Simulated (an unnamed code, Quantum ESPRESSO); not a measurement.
# V(100), 5 layers, one monolayer of Sn on bridge sites: vacuum level and surface dipole, part 3 of 6

How much energy does it take to lift an electron out of V(100), 5 layers, one monolayer of Sn on bridge sites, and how far do the settings matter?

Quantum ESPRESSO 7.5; plane-wave DFT, PBE, GBRV ultrasoft pseudopotentials; geometry and cross-check by the unnamed code with PAW datasets.

So far. Step 4 (Potential by pp.x): The vacuum is flat to 0.6 meV/Å, so its level is well defined. Inside the slab the curve depends on the local part of the pseudopotentials; only the vacuum level has a meaning of its own. Step 5 (Macroscopic average): Where the running mean is not flat inside, average.x's window, rounded to the grid, doesn't match the spacings there.

## (6) Valence density

plot_num = 0 writes the valence density.

rho.in reads:

```
&inputpp
  prefix = 'scf'
  outdir = './out'
  filplot = 'rho.dat'
  plot_num = 0
/
```

On the command line:

```console
> OMP_NUM_THREADS=1 mpirun -n 4 pp.x -in rho.in > rho.out
```

Output:

```text
[banner, memory and clock lines left out]
Program POST-PROC v.7.5 starts

          URL

     ./out/scf.save/

     IMPORTANT: XC functional enforced from input :
     Exchange-correlation= PBE
                           (   1   4   3   4   0   0   0)
     Any further DFT definition will be discarded
     Please, verify this is what you really want

     Check: negative core charge=   -0.000003

     negative rho (up, down):  6.682E-03 0.000E+00

     Adding external electric field

     Computed dipole along edir(3) :
        Dipole               -0.0587 Ry au,         -0.1492 Debye
        Dipole field         -0.0005 Ry au,

        Potential amp.        0.0435 Ry
        Total length         45.4260 bohr

     Calling punch_plot, plot_num =   0
     Writing data to file  rho.dat
     Message from routine chdens:
     namelist plot not found or invalid, exiting
```

This step gave:

| Item | Value |
| --- | --- |
| electrons by integration | 79.00 e |

The valence density, planar mean oscillates, so the rows of the table below give means over windows of 1 Å about each position, cut where the curve ends. Its maxima inside the range that stand out by 2 % of the span (Å: e/Å³): 8.3: 1.37, 9.7: 1.39, 11.2: 1.39, 13.0: 1.41, 14.1: 1.40, 16.7: 1.36. Its minima: 9.0: 0.421, 10.5: 0.412, 12.1: 0.416, 13.4: 0.589, 15.3: 0.139.

Mean over planes. Table of valence density, planar mean by z; means over each step:

| z (Å) | valence density, planar mean (e/Å³) |
| --- | --- |
| 4 | 1.1e-4 |
| 5 | 9.2e-4 |
| 6 | 0.00724 |
| 7 | 0.0575 |
| 8 | 0.922 |
| 9 | 0.739 |
| 10 | 1.10 |
| 11 | 0.990 |
| 12 | 0.750 |
| 13 | 1.15 |
| 14 | 1.13 |
| 15 | 0.302 |
| 16 | 0.499 |
| 17 | 0.917 |
| 18 | 0.0891 |
| 19 | 0.00799 |
| 20 | 6.2e-4 |
| 21 | 4.8e-5 |

Valence density in the ca plane at fractional y = 0.000, with atoms of V and Sn within 0.2 Å of it. It is the smooth field of the valence electrons, not physical close to the nuclei.

Values in units of 1e0 e/Å³, 5 rows by 16 columns, each cell a mean:
```
2.5 4.8 0.3 2.4 4.9 0.3 3.7 3.7 0.2 0.4 0.2 0.0 0.0 0.0 0.0 0.0
0.2 0.5 0.2 0.3 0.4 0.3 0.4 0.3 0.6 4.6 0.7 0.0 0.0 0.0 0.0 0.0
0.1 0.2 0.2 0.2 0.2 0.2 0.3 0.2 0.9 8.2 1.2 0.0 0.0 0.0 0.0 0.0
0.6 1.1 0.3 0.6 1.1 0.3 0.9 0.8 0.4 2.2 0.4 0.0 0.0 0.0 0.0 0.0
3.6 5.9 0.3 3.5 5.9 0.3 4.8 4.9 0.2 0.3 0.1 0.0 0.0 0.0 0.0 0.0
```
Columns run along c (16.0 Å, from fractional 0.30 to 0.94 of the cell), rows up along a (3.0 Å). Atoms in or near the plane, at fractional coordinates: V at (0.33, 0.00), V at (0.45, 0.00), V at (0.57, 0.00), Sn at (0.67, 0.50).

The density integrates to 79.000 electrons, as the 79 of the input ask.

## (7) Projections on atomic orbitals

Projections on atomic orbitals tell which layers and orbitals hold the states near the zero of energy.

pdos.in reads:

```
&projwfc
  prefix = 'scf'
  outdir = './out'
  filpdos = 'pdos'
  Emin = -4.106
  Emax = 7.894
  DeltaE = 0.1
  ngauss = 0
  degauss = 0.01
/
```

On the command line:

```console
> OMP_NUM_THREADS=1 mpirun -n 4 projwfc.x -in pdos.in > pdos.out
```

Output:

```text
[banner, memory and clock lines left out]
Program PROJWFC v.7.5 starts

          URL

     ./out/scf.save/

     IMPORTANT: XC functional enforced from input :
     Exchange-correlation= PBE
                           (   1   4   3   4   0   0   0)
     Any further DFT definition will be discarded
     Please, verify this is what you really want

     Check: negative core charge=   -0.000003

     negative rho (up, down):  6.682E-03 0.000E+00

     Adding external electric field

     Computed dipole along edir(3) :
        Dipole               -0.0587 Ry au,         -0.1492 Debye
        Dipole field         -0.0005 Ry au,

        Potential amp.        0.0435 Ry
        Total length         45.4260 bohr

     Gaussian broadening (read from input): ngauss,degauss=   0    0.010000

     Calling projwave ....
     one sub-group per band group will be used

     linear algebra parallelized on   4 procs

  Problem Sizes
  natomwfc =           59
  nx       =           30
  nbnd     =           48
  nkstot   =           34
  npwx     =         1698
  nkb      =          108

     Atomic states used for projection
     (read from pseudopotential files):

     state #   1: atom   1 (V  ), wfc  1 (l=0 m= 1)
     state #   2: atom   1 (V  ), wfc  2 (l=1 m= 1)
     state #   3: atom   1 (V  ), wfc  2 (l=1 m= 2)
     state #   4: atom   1 (V  ), wfc  2 (l=1 m= 3)
     state #   5: atom   1 (V  ), wfc  3 (l=0 m= 1)
     state #   6: atom   1 (V  ), wfc  4 (l=2 m= 1)
     state #   7: atom   1 (V  ), wfc  4 (l=2 m= 2)
     state #   8: atom   1 (V  ), wfc  4 (l=2 m= 3)
     state #   9: atom   1 (V  ), wfc  4 (l=2 m= 4)
     state #  10: atom   1 (V  ), wfc  4 (l=2 m= 5)
     state #  11: atom   2 (V  ), wfc  1 (l=0 m= 1)
     state #  12: atom   2 (V  ), wfc  2 (l=1 m= 1)
     state #  13: atom   2 (V  ), wfc  2 (l=1 m= 2)
     state #  14: atom   2 (V  ), wfc  2 (l=1 m= 3)
     state #  15: atom   2 (V  ), wfc  3 (l=0 m= 1)
     state #  16: atom   2 (V  ), wfc  4 (l=2 m= 1)
     state #  17: atom   2 (V  ), wfc  4 (l=2 m= 2)
     state #  18: atom   2 (V  ), wfc  4 (l=2 m= 3)
     state #  19: atom   2 (V  ), wfc  4 (l=2 m= 4)
     state #  20: atom   2 (V  ), wfc  4 (l=2 m= 5)
     state #  21: atom   3 (V  ), wfc  1 (l=0 m= 1)
     state #  22: atom   3 (V  ), wfc  2 (l=1 m= 1)
     state #  23: atom   3 (V  ), wfc  2 (l=1 m= 2)
     state #  24: atom   3 (V  ), wfc  2 (l=1 m= 3)
     state #  25: atom   3 (V  ), wfc  3 (l=0 m= 1)
     state #  26: atom   3 (V  ), wfc  4 (l=2 m= 1)
     state #  27: atom   3 (V  ), wfc  4 (l=2 m= 2)
     state #  28: atom   3 (V  ), wfc  4 (l=2 m= 3)
     state #  29: atom   3 (V  ), wfc  4 (l=2 m= 4)
     state #  30: atom   3 (V  ), wfc  4 (l=2 m= 5)
     state #  31: atom   4 (V  ), wfc  1 (l=0 m= 1)
     state #  32: atom   4 (V  ), wfc  2 (l=1 m= 1)
     state #  33: atom   4 (V  ), wfc  2 (l=1 m= 2)
     state #  34: atom   4 (V  ), wfc  2 (l=1 m= 3)
     state #  35: atom   4 (V  ), wfc  3 (l=0 m= 1)
     state #  36: atom   4 (V  ), wfc  4 (l=2 m= 1)
     state #  37: atom   4 (V  ), wfc  4 (l=2 m= 2)
     state #  38: atom   4 (V  ), wfc  4 (l=2 m= 3)
     state #  39: atom   4 (V  ), wfc  4 (l=2 m= 4)
     state #  40: atom   4 (V  ), wfc  4 (l=2 m= 5)
     state #  41: atom   5 (V  ), wfc  1 (l=0 m= 1)
     state #  42: atom   5 (V  ), wfc  2 (l=1 m= 1)
     state #  43: atom   5 (V  ), wfc  2 (l=1 m= 2)
     state #  44: atom   5 (V  ), wfc  2 (l=1 m= 3)
     state #  45: atom   5 (V  ), wfc  3 (l=0 m= 1)
     state #  46: atom   5 (V  ), wfc  4 (l=2 m= 1)
     state #  47: atom   5 (V  ), wfc  4 (l=2 m= 2)
     state #  48: atom   5 (V  ), wfc  4 (l=2 m= 3)
     state #  49: atom   5 (V  ), wfc  4 (l=2 m= 4)
     state #  50: atom   5 (V  ), wfc  4 (l=2 m= 5)
     state #  51: atom   6 (Sn ), wfc  1 (l=2 m= 1)
     state #  52: atom   6 (Sn ), wfc  1 (l=2 m= 2)
     state #  53: atom   6 (Sn ), wfc  1 (l=2 m= 3)
     state #  54: atom   6 (Sn ), wfc  1 (l=2 m= 4)
     state #  55: atom   6 (Sn ), wfc  1 (l=2 m= 5)
     state #  56: atom   6 (Sn ), wfc  2 (l=0 m= 1)
     state #  57: atom   6 (Sn ), wfc  3 (l=1 m= 1)
     state #  58: atom   6 (Sn ), wfc  3 (l=1 m= 2)
     state #  59: atom   6 (Sn ), wfc  3 (l=1 m= 3)

[... projections of each state ...]
Lowdin Charges:

     Atom #   1: total charge =  12.8694, s =  2.9297,
     Atom #   1: total charge =  12.8694, p =  5.9924, pz=  1.9972, px=  1.9976, py=  1.9976,
     Atom #   1: total charge =  12.8694, d =  3.9474, dz2=  0.7975, dxz=  0.7683, dyz=  0.7764, dx2-y2=  0.7906, dxy=  0.8147,
     Atom #   2: total charge =  12.8543, s =  2.8363,
     Atom #   2: total charge =  12.8543, p =  5.9928, pz=  1.9974, px=  1.9977, py=  1.9977,
     Atom #   2: total charge =  12.8543, d =  4.0252, dz2=  0.7031, dxz=  0.8924, dyz=  0.8931, dx2-y2=  0.6662, dxy=  0.8704,
     Atom #   3: total charge =  12.8162, s =  2.8107,
     Atom #   3: total charge =  12.8162, p =  5.9926, pz=  1.9977, px=  1.9974, py=  1.9975,
     Atom #   3: total charge =  12.8162, d =  4.0129, dz2=  0.6976, dxz=  0.8441, dyz=  0.8429, dx2-y2=  0.7604, dxy=  0.8679,
     Atom #   4: total charge =  12.8905, s =  2.8105,
     Atom #   4: total charge =  12.8905, p =  5.9891, pz=  1.9960, px=  1.9968, py=  1.9964,
     Atom #   4: total charge =  12.8905, d =  4.0908, dz2=  0.6803, dxz=  0.8921, dyz=  0.9123, dx2-y2=  0.6686, dxy=  0.9376,
     Atom #   5: total charge =  12.7789, s =  2.7835,
     Atom #   5: total charge =  12.7789, p =  5.9910, pz=  1.9971, px=  1.9971, py=  1.9968,
     Atom #   5: total charge =  12.7789, d =  4.0044, dz2=  0.8912, dxz=  0.7725, dyz=  0.7023, dx2-y2=  0.7877, dxy=  0.8507,
     Atom #   6: total charge =  14.0833, s =  1.6046,
     Atom #   6: total charge =  14.0833, p =  2.4851, pz=  0.9195, px=  0.7892, py=  0.7764,
     Atom #   6: total charge =  14.0833, d =  9.9936, dz2=  1.9985, dxz=  1.9988, dyz=  1.9996, dx2-y2=  1.9972, dxy=  1.9994,
     Spilling Parameter:   0.0090
```

This step gave:

| Property | Result |
| --- | --- |
| spilling of the projection | 0.009 |

Projected DOS an atom over height of the atomic layer and energy from the Fermi level. Columns are the atomic layers from the bottom up.

Ten even steps from '_' (0.00 states/eV) to '@' (3.08 states/eV), each cell a mean:
```
**::::..++..
@@--::::**..
##==----**::
**======++::
**++##****..
++++++++**::
--==::----..
====------..
--======--::
..::----::..
__......____
__......__..
__________..
____________
____________
__________..
____________
__________..
__________..
__________..
__________..
____________
```
Columns: height of the atomic layer (Å) from 8.3 to 16.7 (not evenly spaced); rows upwards: energy from the Fermi level (eV) from -8.00 to 1.000.

The atomic orbitals miss 0.9 % of the occupied states; for empty states the projections can miss much more.

## (8) SCF with pw.x: open boundaries by the effective screening medium

The effective screening medium with bc1 puts vacuum on both sides and removes the images along the normal. The slab must sit about z = 0, symmetry is kept, and the .esm1 file holds the planar potential.

esm.in reads:

```
&control
  prefix = 'esm'
  outdir = './out'
  pseudo_dir = './pseudo'
  calculation = 'scf'
  tprnfor = .true.
/
&system
  ibrav = 0
  nat = 6
  ntyp = 2
  ecutwfc = 40
  ecutrho = 200
  occupations = 'smearing'
  smearing = 'mv'
  degauss = 0.02
  assume_isolated = 'esm'
  esm_bc = 'bc1'
/
&electrons
  conv_thr = 1e-07
  mixing_beta = 0.4
  electron_maxstep = 120
  mixing_mode = 'local-TF'
/
ATOMIC_SPECIES
  V   50.9415  v_pbe_v1.4.uspp.F.UPF
  Sn  118.7100  sn_pbe_v1.4.uspp.F.UPF
CELL_PARAMETERS angstrom
  3.02000000000000 0.00000000000000 0.00000000000000
  0.00000000000000 3.02000000000000 0.00000000000000
  0.00000000000000 0.00000000000000 25.04000000000000
ATOMIC_POSITIONS crystal
  V   0.000000000000 0.000000000000 -0.167485857749
  V   0.500000000000 0.500000000000 -0.107182343449
  V   0.000000000000 0.000000000000 -0.046878829049
  V   0.500000000000 0.500000000000 0.013183636974
  V   0.000000000000 0.000000000000 0.066157308379
  Sn  0.500000000000 0.000000000000 0.167485857749
K_POINTS automatic
  8 8 1 0 0 0
```

On the command line:

```console
> OMP_NUM_THREADS=1 mpirun -n 4 pw.x -nk 4 -in esm.in > esm.out
```

Output:

```text
[banner, memory and clock lines left out]
Program PWSCF v.7.5 starts

          URL

     Message from routine setup:
     using ibrav=0 with symmetry is DISCOURAGED, use correct ibrav instead

     G-vector sticks info

     bravais-lattice index     =            0
     lattice parameter (alat)  =       5.7070  a.u.
     unit-cell volume          =    1541.1496 (a.u.)^3
     number of atoms/cell      =            6
     number of atomic types    =            2
     number of electrons       =        79.00
     number of Kohn-Sham states=           48
     kinetic-energy cutoff     =      40.0000  Ry
     charge density cutoff     =     200.0000  Ry
     scf convergence threshold =      1.0E-07
     mixing beta               =       0.4000
     number of iterations used =            8  local-TF  mixing
     Exchange-correlation=  SLA  PW   PBX  PBC
                           (   1   4   3   4   0   0   0)

     Effective Screening Medium Method
     Boundary Conditions: Vacuum-Slab-Vacuum
     total charge in unit cell        =   0.0000
     grid points for fit at edges     =        4

     celldm(1)=   5.706973  celldm(2)=   0.000000  celldm(3)=   0.000000
     celldm(4)=   0.000000  celldm(5)=   0.000000  celldm(6)=   0.000000

     crystal axes: (cart. coord. in units of alat)
               a(1) = (   1.000000   0.000000   0.000000 )
               a(2) = (   0.000000   1.000000   0.000000 )
               a(3) = (   0.000000   0.000000   8.291391 )

     reciprocal axes: (cart. coord. in units 2 pi/alat)
               b(1) = (  1.000000  0.000000  0.000000 )
               b(2) = (  0.000000  1.000000  0.000000 )
               b(3) = (  0.000000  0.000000  0.120607 )

     PseudoPot. # 1 for V  read from file:
     ./pseudo/v_pbe_v1.4.uspp.F.UPF
     Pseudo is Ultrasoft + core correction, Zval = 13.0
     Generated by new atomic code, or converted to UPF format
     Using radial grid of  853 points,  6 beta functions with:
                l(1) =   0
                l(2) =   0
                l(3) =   1
                l(4) =   1
                l(5) =   2
                l(6) =   2
     Q(r) pseudized with  8 coefficients,  rinner =    1.100   1.100   1.100
                                                       1.100   1.100

     PseudoPot. # 2 for Sn read from file:
     ./pseudo/sn_pbe_v1.4.uspp.F.UPF
     Pseudo is Ultrasoft + core correction, Zval = 14.0
     Generated by new atomic code, or converted to UPF format
     Using radial grid of  891 points,  6 beta functions with:
                l(1) =   0
                l(2) =   0
                l(3) =   1
                l(4) =   1
                l(5) =   2
                l(6) =   2
     Q(r) pseudized with  8 coefficients,  rinner =    1.350   1.350   1.350
                                                       1.350   1.350

[...]
total energy              =    -883.42571407 Ry
     estimated scf accuracy    <      24.98660370 Ry

     iteration #112     ecut=    40.00 Ry     beta= 0.40
     Davidson diagonalization with overlap
     ethr =  1.00E-02,  avg # of iterations =  3.2

     negative rho (up, down):  1.875E-02 0.000E+00

     total energy              =    -885.50432256 Ry
     estimated scf accuracy    <       9.38431038 Ry

     iteration #113     ecut=    40.00 Ry     beta= 0.40
     Davidson diagonalization with overlap
     ethr =  1.00E-02,  avg # of iterations =  3.8

     negative rho (up, down):  3.388E-02 0.000E+00

     total energy              =    -886.60298185 Ry
     estimated scf accuracy    <      10.47817000 Ry

     iteration #114     ecut=    40.00 Ry     beta= 0.40
     Davidson diagonalization with overlap
     ethr =  1.00E-02,  avg # of iterations =  3.6

     negative rho (up, down):  1.544E-02 0.000E+00

     total energy              =    -885.50888442 Ry
     estimated scf accuracy    <      17.71250869 Ry

     iteration #115     ecut=    40.00 Ry     beta= 0.40
     Davidson diagonalization with overlap
     ethr =  1.00E-02,  avg # of iterations =  1.7

     negative rho (up, down):  1.195E-02 0.000E+00

     total energy              =    -885.77847991 Ry
     estimated scf accuracy    <      12.19066369 Ry

     iteration #116     ecut=    40.00 Ry     beta= 0.40
     Davidson diagonalization with overlap
     ethr =  1.00E-02,  avg # of iterations =  1.0

     negative rho (up, down):  2.262E-02 0.000E+00

     total energy              =    -884.48173269 Ry
     estimated scf accuracy    <       9.87283782 Ry

     iteration #117     ecut=    40.00 Ry     beta= 0.40
     Davidson diagonalization with overlap
     ethr =  1.00E-02,  avg # of iterations =  1.3

     negative rho (up, down):  6.640E-02 0.000E+00

     total energy              =    -885.75846663 Ry
     estimated scf accuracy    <      35.72398562 Ry

     iteration #118     ecut=    40.00 Ry     beta= 0.40
     Davidson diagonalization with overlap
     ethr =  1.00E-02,  avg # of iterations =  1.4

     negative rho (up, down):  6.021E-02 0.000E+00

     total energy              =    -885.57013091 Ry
     estimated scf accuracy    <      71.09941551 Ry

     iteration #119     ecut=    40.00 Ry     beta= 0.40
     Davidson diagonalization with overlap
     ethr =  1.00E-02,  avg # of iterations =  1.2

     negative rho (up, down):  7.108E-02 0.000E+00

     total energy              =    -886.46513971 Ry
     estimated scf accuracy    <      38.96127413 Ry

     iteration #120     ecut=    40.00 Ry     beta= 0.40
     Davidson diagonalization with overlap
     ethr =  1.00E-02,  avg # of iterations =  1.1

     negative rho (up, down):  2.439E-02 0.000E+00

     total energy              =    -886.30840670 Ry
     estimated scf accuracy    <      47.46468489 Ry

     End of self-consistent calculation

     convergence NOT achieved after 120 iterations: stopping

     XML data file, charge density

Note: The following floating-point exceptions are signalling: IEEE_DIVIDE_BY_ZERO IEEE_UNDERFLOW_FLAG
Note: The following floating-point exceptions are signalling: IEEE_DIVIDE_BY_ZERO IEEE_UNDERFLOW_FLAG
Note: The following floating-point exceptions are signalling: IEEE_DIVIDE_BY_ZERO IEEE_UNDERFLOW_FLAG
Note: The following floating-point exceptions are signalling: IEEE_DIVIDE_BY_ZERO IEEE_UNDERFLOW_FLAG
```

The run ended without convergence. The estimated SCF accuracy went from 4.5e+03 Ry in the first cycle kept to 9.38 Ry at best and 47.5 Ry in the last.

More iterations help only where the error still falls; otherwise the mixing, the start or the set-up has to change.

(Continued in part 4 of 6.)

[Logs are printed without paths, hosts, clocks, repeated set-up lines and the standing remarks that a program may print on its own settings, such as how far it seeks lower states.]

[Hosts, paths, dates, database ids (printed as entryN), source tags and the programs' standing remarks are cut or masked in the printed files.]

[Maps of the electrostatic potential energy from the unnamed code leave out the sawtooth potential of an applied field or a dipole correction, so their vacuum need not be flat; planar profiles and work functions include it.]
